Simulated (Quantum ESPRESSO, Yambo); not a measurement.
# Te2W (2H monolayer): Bethe-Salpeter spectra with Yambo, part 4 of 4

Aim: follow the lowest exciton of Te2W (2H monolayer) as the mesh is refined.

Quantum ESPRESSO 7.5 and Yambo 5.3.0; PBE and many-body steps on it, plane waves. Known limits of the many-body steps: not at the basis limit; no spin-orbit coupling; bindings not settled in the k mesh.

So far. Step 18 (k mesh (12×12×1)): The lowest state lies at 1.290 eV, 0.470 eV under the direct gap. Step 19 (Empty states on the mesh, 15×15×1 mesh, 53 bands): On this mesh the gap is 1.052 eV.

### Step 21. k mesh (15×15×1)

This step: Bethe-Salpeter equation on PBE with a scissors shift, plane waves, norm-conserving pseudopotentials.

Input file bse12.in:

```
optics
bss
bse
em1s
dipoles
rim_cut
rim_w
RandQpts= 3000000
RandGvec= 100 RL
CUTGeo= "slab z"
RandGvecW= 9 RL
Chimod= "HARTREE"
BSKmod= "SEX"
BSEmod= "resonant"
BSSmod= "d"
BSENGexx= 30 Ry
BSENGBlk= 4 Ry
% BSEQptR
 1 | 1 |
%
% BSEBands
 26 | 35 |
%
% BEnRange
 0 | 5 | eV
%
% BDmRange
 0.1 | 0.1 | eV
%
BEnSteps= 101
% BLongDir
 1 | 0 | 0 |
%
% BndsRnXs
 1 | 53 |
%
NGsBlkXs= 4 Ry
% LongDrXs
 1 | 1 | 0 |
%
% KfnQP_E
 0.708 | 1.0 | 1.0 |
%
WRbsWF
```

Launch:

```bash
> OMP_NUM_THREADS=1 mpirun -n 4 yambo -F bse12.in -J bse12 -C bse12 > bse12.log
```

Output:

```text
 Yambo, version 5.3.0

 [02] CORE Variables Setup
 =========================

  [... cell, symmetries and grids as in the set-up ...]

  [02.05] Energies & Occupations
  ==============================

  [X] === General ===
  [X] Electronic Temperature                        :  0.000000  0.000000 [eV K]
  [X] Bosonic    Temperature                        :  0.000000  0.000000 [eV K]
  [X] Finite Temperature mode                       : no
  [X] El. density                                   :  0.33169E+24 [cm-3]
[...]
< -Wc [G = 5,G`=0] >-0.114626E-4  0.00000 * < -Wc [G = 6,G`=0] > 0.444846E-4  0.00000
     < -Wc [G = 7,G`=0] > 0.444846E-4  0.00000 * < -Wc [G = 8,G`=0] >-0.154213E-5  0.00000
     < -Wc [G = 9,G`=0] >-0.154213E-5  0.00000

    [09.01.05.04] Screened interaction header I/O
    =============================================

    [09.01.05.05] Main kernel loop
    ==============================

    [09.01.05.06] Wave-Function Phases
    ==================================

    [BSE] WF phases found       :  91.17284 [o/o]

   [09.01.06] BSE solver(s) @q1
   ============================

   [09.01.07] Diago Solver @q1
   ===========================

 [12] Game Over & Game summary
```

Numbers from this step:

| Item | Value |
| --- | --- |
| transitions in the window | 5400 |
| direct gap of the transition levels | 1.760 eV |
| lowest state | 1.333 eV |
| first strong exciton (over a fiftieth of the strongest listed) | 1.333 eV |
| binding of the lowest state below the direct gap | 0.4264 eV |

The lowest state lies at 1.333 eV, 0.426 eV under the direct gap.

Sheet polarisability (bohr); field along x; broadening 0.1 eV; transition window only. Limits: finite bands, cutoff and mesh; no spin-orbit coupling; exciton not shown settled in the k mesh. The Im polarisability of the sheet by photon energy; read off at these points:

```tsv
photon energy (eV)	BSE	no electron-hole interaction
0.00	0.330	0.200
0.15	0.380	0.223
0.35	0.472	0.259
0.50	0.570	0.294
0.70	0.775	0.355
0.85	1.05	0.417
1.05	1.91	0.538
1.20	4.35	0.683
1.40	8.75	1.06
1.55	10.9	1.82
1.60	13.6	2.37
1.70	9.93	4.77
1.90	12.2	5.20
2.05	26.8	12.2
2.10	27.7	13
2.25	24.3	6.82
2.40	21.0	10.4
2.60	21.3	20.8
2.75	17.2	23.5
2.95	18.6	21.0
3.10	23.8	17.6
3.25	32.8	14.4
3.30	32.7	12.4
3.45	23.7	12.6
3.55	28.2	13.5
3.60	26.3	14.9
3.80	19.1	23.1
3.95	17.1	22.5
4.15	15.3	23.6
4.30	11.2	20.8
4.50	10.3	22.9
4.65	9.67	21.7
4.85	8.89	15.2
5.00	9.44	14.7
```

The window of bands is narrower than in the first exciton run, so this row is not like for like with it.

### Step 22. The runs together

```tsv
run	mesh	transitions	broadening (eV)	direct gap (eV)	lowest state (eV)	binding (eV)	tallest peak (eV)	height
excitons	6×6×1	1296	0.1	1.760	1.207	0.552	3.30	39.6
levels from G0W0	6×6×1	864	0.1	1.760	1.208	0.552	3.80	46.5
triplet (no exchange term)	6×6×1	864	0.1	1.760	1.163	0.597	-	-
beyond Tamm-Dancoff	6×6×1	864	0.1	1.760	1.203	0.557	3.30	37.3
finite momentum (q 2)	6×6×1	864	0.1	-	1.598	-	4.85	0.403
finite momentum (q 3)	6×6×1	864	0.1	-	1.730	-	-	-
RPA with local fields (no direct term)	6×6×1	1296	0.1	1.760	-	-	4.00	35.4
k mesh (9×9×1)	9×9×1	2430	0.1	1.760	1.236	0.523	3.60	37.4
k mesh (12×12×1)	12×12×1	3456	0.1	1.760	1.290	0.470	3.30	36.6
k mesh (15×15×1)	15×15×1	5400	0.1	1.760	1.333	0.426	3.25	32.8
```

### Step 23. Results

```json
{"excitons": "lowest state 1.207 eV (not settled in the k mesh)", "levels from G0W0": "lowest state 1.208 eV (not settled in the k mesh)", "triplet (no exchange term)": "lowest state 1.163 eV (not settled in the k mesh)", "beyond Tamm-Dancoff": "lowest state 1.203 eV (not settled in the k mesh)", "finite momentum (q 2)": "lowest state 1.598 eV (not settled in the k mesh)", "finite momentum (q 3)": "lowest state 1.730 eV (not settled in the k mesh)", "RPA with local fields (no direct term)": "tallest peak 4.0 eV", "k mesh (9×9×1)": "lowest state 1.236 eV (not settled in the k mesh)", "k mesh (12×12×1)": "lowest state 1.290 eV (not settled in the k mesh)", "k mesh (15×15×1)": "lowest state 1.333 eV (not settled in the k mesh)"}
```

On the 6×6×1 mesh the lowest exciton lies at 1.207 eV, 0.552 eV below the direct gap. The binding falls with the mesh: 0.47 eV on 12×12×1 and 0.43 eV on 15×15×1. A line in one over the number of k points through the two densest ends at 0.35 eV, a rough limit. Levels from G0W0, against «excitons (6×6×1)»: the lowest state stays within 0.01 eV (keys changed: BSEBands, BEnRange, BEnSteps, KfnQP_E and the band window). Triplet (no exchange term), against «excitons (6×6×1)»: the lowest state moves by −0.045 eV (keys changed: BSEBands, BSENGexx, BEnRange, BEnSteps and the band window). Triplets are dark. Beyond Tamm-Dancoff, against «excitons (6×6×1)»: the lowest state stays within 0.01 eV (keys changed: BSEBands, BSEmod, BEnRange, BEnSteps and the band window). Finite momentum (q 2), against «excitons (6×6×1)»: the lowest state moves by +0.391 eV (keys changed: BSEBands, BSEQptR, BEnRange, BEnSteps and the band window). Finite momentum (q 3), against «excitons (6×6×1)»: the lowest state moves by +0.523 eV (keys changed: BSEBands, BSEQptR, BEnRange, BEnSteps and the band window). RPA with local fields (no direct term), against «excitons (6×6×1)»: the tallest peak goes from 3.30 eV to 4.00 eV (keys changed: BSKmod, BSSmod and BSHayTrs). k mesh (9×9×1), against «excitons (6×6×1)»: the lowest state moves by +0.029 eV (keys changed: BndsRnXs, NGsBlkXs, BSEBands, BSENGBlk, BEnRange, BEnSteps, the mesh and the band window). k mesh (12×12×1), against «k mesh (9×9×1)»: the lowest state moves by +0.053 eV (keys changed: BSEBands, BEnRange, BEnSteps, the mesh and the band window). k mesh (15×15×1), against «k mesh (12×12×1)»: the lowest state moves by +0.044 eV. A rigid shift treats all transitions alike. In the G0W0 table the openings from the upper filled bands to the empty bands at the same k run from +0.36 to +1.47 eV (median +0.88), where the shift is +0.71 eV, so peaks stand off by such differences. Lines within a few meV of each other can be one level split by numerical noise, or distinct levels. Screening is static and electronic alone, and only transitions inside the band window count. The many-body steps are scalar-relativistic: spin-orbit coupling is not in them.

[Paths, hosts, dates, memory and timing lines, banners, echoed tables and standing remarks are left out of the program output.]

[Logs are printed without paths, hosts, clocks, repeated set-up lines and the standing remarks that a program may print on its own settings, such as how far it seeks lower states.]

[Runs of the session that timed out or met a known fault of the program may be left out.]

[Hosts, paths, dates, database ids (printed as entryN), source tags and the programs' standing remarks are cut or masked in the printed files.]
